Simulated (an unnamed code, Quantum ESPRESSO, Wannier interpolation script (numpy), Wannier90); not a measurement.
# Do two codes agree on the Hall response of free-standing square Ru monolayer, spacing 2.904 A?, part 2 of 2

The same cell of free-standing square Ru monolayer, spacing 2.904 A goes through two programs. Which numbers are robust?

unnamed code, and Quantum ESPRESSO with Wannier90; PBEsol, plane waves, spinors with spin–orbit coupling; Wannier interpolation.

So far. Step 4 (Sums over the zone): On the meshes from coarse to fine the spin Hall component z:xy at 300 K reads -0.005, -0.010 and -0.009 (hbar/e) e²/h. The value is small. Step 5 (SCF on spinors, Quantum ESPRESSO): The run ends ferromagnetic, in the typed pattern.

## 8. Wannier90

Level of this step: PBEsol plane-wave DFT on spinors with spin-orbit coupling, PseudoDojo norm-conserving fully relativistic potentials; Wannier functions (Wannier90).

The subspace is chosen for smoothness across the zone with the frozen states kept; with no localisation steps the functions are the projections of the trial orbitals on that subspace.

w.win

```
num_wann = 18
num_bands = 81
exclude_bands = 1-8
dis_win_max = 25.37
dis_froz_max = 1.57
dis_num_iter = 100
dis_conv_tol = 1e-7
dis_mix_ratio = 0.8
num_iter = 0
conv_tol = 1e-6
conv_window = 4
num_print_cycles = 50
guiding_centres = true
spinors = true
spn_formatted = true
write_u_matrices = true
begin projections
f=0.000000,0.000000,0.500000:s;p;d
end projections
begin unit_cell_cart
ang
 2.90400000 0.00000000 0.00000000
 0.00000000 2.90400000 0.00000000
 0.00000000 0.00000000 14.00000000
end unit_cell_cart
begin atoms_frac
Ru 0.00000000 0.00000000 0.50000000
end atoms_frac
mp_grid = 5 5 1
begin kpoints
 0.0000000000 0.0000000000 0.0000000000
 0.0000000000 0.2000000000 0.0000000000
 0.0000000000 0.4000000000 0.0000000000
 ... (the rest of the uniform mesh)
end kpoints
```

The run is started by

```
OMP_NUM_THREADS=1 mpirun -n 2 wannier90.x w > wannier90.out
```

The log of the run:

```text
[excerpt: banners, tables of k-points and intermediate centres left out]
                                    SYSTEM
                                    ------
                              Lattice Vectors (Ang)
                    a_1     2.904000   0.000000   0.000000
                    a_2     0.000000   2.904000   0.000000
                    a_3     0.000000   0.000000  14.000000
                   Unit Cell Volume:     118.06502  (Ang^3)
                        Reciprocal-Space Vectors (Ang^-1)
                    b_1     2.163631   0.000000   0.000000
[...]
 All done: wannier90 exiting
```

Read from the output:

| Item | Value |
| --- | --- |
| gauge-invariant spread | 18.93 Å² |
| diagonal spread | 4.87e-4 Å² |
| off-diagonal spread | 11.68 Å² |
| total spread | 30.61 Å² |

Interpolated by postw90 (geninterp) along a path through the zone, the model misses the run's bands near the Fermi energy by 16 meV r.m.s. (79 meV at most).

## 9. Berry-phase sums

The same sums are made on Wannier90's model.

A script takes Wannier90's subspace and gauge as they are, with no iterations of its own, and reads the exact spin matrices. Pairs of states closer than 0.02 eV are damped in the spin and orbital sums (the key broadening serves the optics alone). Meshes are rounded to multiples of the Wannier mesh, and the results are averaged over the point group, which imposes its zeros and equalities. The key l_leaves_out drops the listed p shells from the orbital operator. The cell holds 14.0 Å along the normal, vacuum included. Logs give S/cm of that cell; tables and results give the sheet's conductance, and components with a current or field along the normal have no meaning. The axis is that of the majority spin, which the programs print as a positive magnetization.

berry.in

```
seed = w
model = wannier90
reduce_mesh = true
fermi_energy = -1.42648
temperature = 300
threads = 2
electrons = 8
moments = 0.000 -0.000 2.351
meshes = 55 55 1  120 120 1  180 180 1
outer_window = -5.65 25.37
frozen_window = -5.65 1.57
l_leaves_out = 2  # p shells of the metals
broadening = 0.05
plane = -0.5 -0.5 -0.0  1 0 0  0 1 0
plane_points = 61
node_window = 0.2
node_mesh = 14
```

The run is started by

```
python berry.py berry.in
```

The log of the run:

```text
Wannier interpolation of Berry-phase quantities

 bands 81, functions 18, k-points 25 (5 5 1), neighbours 6
 states in the outer window: 72 to 80; frozen: 10 to 14
 subspace: Omega_I = 18.9320 A^2 [...]; least singular value of the projections 1.62e-01; [...]; share on the trial orbitals 0.9844
 total spread 30.6133 A^2
   n      centre (A)                     spread (A^2)
   1    0.0000    0.0000    7.0000     2.3346
   2    0.0000    0.0000    7.0000     2.3859
   3    0.0000    0.0000    7.0000     3.1440
   4    0.0000    0.0000    7.0000     2.7805
   5    0.0000    0.0000    7.0000     2.6466
   6    0.0000    0.0000    7.0000     2.7759
[...]
sums are averaged over 16 operations of the point group (8 with time reversal)
 Fermi level of the model for 8 electrons at 300 K: -1.4364 eV (-10 meV from the typed one)
 model ready after 1 s

 anomalous Hall conductivity at the Fermi level (S/cm)
   mesh            T = 0: yz          zx          xy    |  T: yz          zx          xy       seconds   points summed
   55   55    1          0.0         0.0       -73.2  |         0.0         0.0       -86.2       0.7      3025
  120  120    1          0.0         0.0       -72.2  |         0.0         0.0       -86.2       0.5      2275
  180  180    1          0.0         0.0       -75.1  |         0.0         0.0       -86.1       1.1      4750
 mesh 55 55 1: spin Hall z:xy x:yz y:zx       3.3       0.6      15.9; orbital     518.0    -252.4     -75.6; Nernst   0.000   0.000  -0.620
 mesh 120 120 1: spin Hall z:xy x:yz y:zx       3.4       0.6      15.9; orbital     518.1    -252.2     -75.6; Nernst   0.000   0.000  -0.622
 mesh 180 180 1: spin Hall z:xy x:yz y:zx       3.4       0.6      15.9; orbital     518.0    -252.3     -75.6; Nernst   0.000   0.000  -0.619
 largest part removed by the averaging on the shifted mesh 55 55 1 (noise of model and mesh): ahc 0, shc 0, ohc 3

 at the Fermi level, T = 300 K: states below 8.000, density of states 2.091 /eV a cell
 anomalous Nernst conductivity yz zx xy (A/(m K)):     0.000     0.000    -0.619
 plasma energies xx yy zz (eV):    3.937    3.937    0.000
 spin moment of the model (muB):    0.000    0.000    2.563
 orbital moment about the atoms (muB):   0.0000   0.0000   0.2004
 spin Hall conductivity ((hbar/e) S/cm); rows current, columns field
   x         0.0        0.0        0.0
             0.0        0.0        0.6
             0.0      -15.9        0.0
   y         0.0        0.0       -0.6
             0.0        0.0        0.0
            15.9        0.0        0.0
   z         0.0        3.4        0.0
            -3.4        0.0        0.0
             0.0        0.0        0.0
 orbital (atom-centred) Hall conductivity ((hbar/e) S/cm); rows current, columns field
   x         0.0        0.0        0.0
             0.0        0.0     -252.3
             0.0       75.6        0.0
   y         0.0        0.0      252.3
             0.0        0.0        0.0
           -75.6        0.0        0.0
   z         0.0      518.0        0.0
          -518.0        0.0        0.0
             0.0        0.0        0.0
[...]
curvature map on 61 x 61 points: largest |Omega| x y z (A^2)        0.0        0.0        8.1

 touching points of neighbouring bands within 0.2 eV: 16 found (0 s; the search isn't exhaustive)
    k (fractional)              lower band  E-EF (eV)  Chern number
  -0.1282   0.1538   0.0000        9       0.148 line or unresolved
   0.1538  -0.1282   0.0000        9       0.148 line or unresolved
  -0.0408   0.0886   0.0000        8      -0.048 line or unresolved
   0.0885  -0.0408   0.0000        8      -0.048 line or unresolved
  -0.0553  -0.0801   0.0000        8      -0.048 line or unresolved
   0.2909   0.2908   0.0000        8       0.051 line or unresolved
  -0.1276  -0.1542   0.0000        9       0.147 line or unresolved
   0.1445   0.1410   0.0000        9       0.152 line or unresolved
   0.0898  -0.3491   0.0000        8       0.013 line or unresolved
  -0.3491   0.0898   0.0000        8       0.013 line or unresolved
  -0.2704  -0.3382   0.0000        8       0.084 line or unresolved
  -0.3382  -0.2704   0.0000        8       0.084 line or unresolved
   0.3246  -0.2731   0.0000        8       0.072 line or unresolved
  -0.2731   0.3246   0.0000        8       0.072 line or unresolved
  -0.2677  -0.4896   0.0000        8       0.156 line or unresolved
  -0.4896  -0.2677   0.0000        8       0.156 line or unresolved

 done after 4 s
```

Wall time 3.9 s (2 threads); peak memory 0.13 GiB.

The model follows the run's bands within 1.5 eV of the Fermi energy to 16 meV r.m.s. and 79 meV at worst, inside the 50 and 400 meV that were set as limits.

On the meshes from coarse to fine the Hall conductance at 300 K reads -0.312, -0.312 and -0.311 e²/h. The last step changes it by under 1 %, so at the Fermi energy the sum has settled for this model.

On the meshes from coarse to fine the spin Hall component z:xy at 300 K reads 0.012, 0.012 and 0.012 (hbar/e) e²/h. The value is small.

## 10. Side by side

Potentials: norm-conserving in the unnamed code, norm-conserving in Quantum ESPRESSO (the same PseudoDojo files). Cutoffs 910 and 966 eV, self-consistent meshes 7×7×1 and 7×7×1, smearing 0.05 and 0.05 eV.

| quantity | unnamed code | Quantum ESPRESSO |
| --- | --- | --- |
| Hall conductivity, xy (e²/h) | -0.361 | -0.311 |
| spin Hall conductivity ((hbar/e) e²/h) | -0.009 | 0.012 |
| miss along the path near the Fermi energy, r.m.s. (eV) | 0.01677 | 0.0155 |

The runs together. Anomalous Hall conductivity against shift of the Fermi energy, zero at the neutral filling:

| shift of the Fermi energy (eV) | unnamed code (e²/h) | Quantum ESPRESSO (e²/h) |
| --- | --- | --- |
| -1.50 | 0.967 | 1.01 |
| -1.40 | 0.08 | 0.037 |
| -1.35 | -0.495 | -0.505 |
| -1.25 | -0.813 | -0.781 |
| -1.20 | -0.972 | -0.927 |
| -1.10 | -1.43 | -1.37 |
| -1.00 | -1.85 | -1.80 |
| -0.95 | -2.19 | -2.15 |
| -0.85 | -3.17 | -3.16 |
| -0.75 | -3.55 | -3.60 |
| -0.70 | -3.19 | -3.27 |
| -0.60 | -2.71 | -2.70 |
| -0.55 | -2.77 | -2.72 |
| -0.45 | -2.26 | -2.26 |
| -0.35 | -1.56 | -1.35 |
| -0.30 | -1.27 | -1.16 |
| -0.20 | -1.02 | -1.01 |
| -0.10 | -0.733 | -0.753 |
| -0.05 | -0.484 | -0.508 |
| 0.00 | -0.361 | -0.311 |
| 0.05 | -0.407 | -0.199 |
| 0.10 | -0.422 | -0.122 |
| 0.20 | -0.033 | 0.033 |
| 0.30 | 0.125 | 0.129 |
| 0.35 | 0.177 | 0.179 |
| 0.45 | 0.348 | 0.34 |
| 0.55 | 0.827 | 0.793 |
| 0.60 | 1.17 | 1.15 |
| 0.70 | 1.38 | 1.36 |
| 0.75 | 1.58 | 1.55 |
| 0.85 | 0.966 | 0.937 |
| 0.95 | 0.745 | 0.719 |
| 1.00 | 0.948 | 0.85 |
| 1.10 | 0.682 | 0.639 |
| 1.20 | 0.239 | 0.252 |
| 1.25 | 0.244 | 0.302 |
| 1.35 | 0.116 | 0.135 |
| 1.40 | 0.083 | 0.088 |
| 1.50 | 0.062 | 0.064 |

## 11. A check by hand

The log gives -86.1 S/cm for a cell 14.00 Å high. A sheet's conductance is that value times the height: -86.1 S/cm × 14.00×10⁻⁸ cm = -1.205×10⁻⁵ S. One quantum is e²/h = 3.874×10⁻⁵ S, so the sheet carries -0.311 e²/h, whatever the vacuum.

## 12. Summary of results

- Hall conductivity, xy, the unnamed code: -0.361 e²/h
- Hall conductivity, xy, Quantum ESPRESSO: -0.311 e²/h
- spin Hall conductivity, the unnamed code: -0.009 (hbar/e) e²/h
- spin Hall conductivity, Quantum ESPRESSO: 0.012 (hbar/e) e²/h

What this shows: The Hall conductivities, -0.361 and -0.311, differ by 14 % of the larger. At the Fermi energy the spin Hall values are small in both programs, -0.009 and 0.012. A shift of the Fermi energy by ±0.1 eV moves the largest component of the unnamed-code model between -0.733 and -0.361 e²/h, so doping, disorder or another functional can change it much. Over the scan the two curves (xy) lie furthest apart at a shift of 0.10 eV (-0.422 against -0.122), which is 8.3 % of the larger curve's peak. Both models are summed by one script on like meshes, so this tests the states and the Wannier functions, not the sum. The spin operators differ too: projected for the unnamed code, exact for Quantum ESPRESSO. The self-consistent runs give net moments of 2.62 and 2.63 μB a cell. In the results only the spin Hall component with the spin along the moments is given; where spin–orbit splittings are small, it also hangs on the damping of close pairs (0.02 eV here). Only the intrinsic part is computed; wherever there are carriers, scattering adds side-jump and skew parts of either sign. The typed magnetic state was kept; it was not shown to be the lowest, and a real sample may order otherwise. The atoms were not relaxed.

[Logs and program files are shortened in this print: banners, set-up blocks, solver, clock and traceback lines can be left out without a mark of their own.]

[Logs are printed without paths, hosts, clocks, repeated set-up lines and the standing remarks that a program may print on its own settings, such as how far it seeks lower states.]

[Hosts, paths, dates, database ids (printed as entryN), source tags and the programs' standing remarks are cut or masked in the printed files.]

[Where a cell is said to come from a database of computed structures, the database is the Materials Project.]

[Lattice constants of own cells that a recipe calls measured were typed without a cited source.]

[This study's Quantum ESPRESSO runs used version 7.5.]
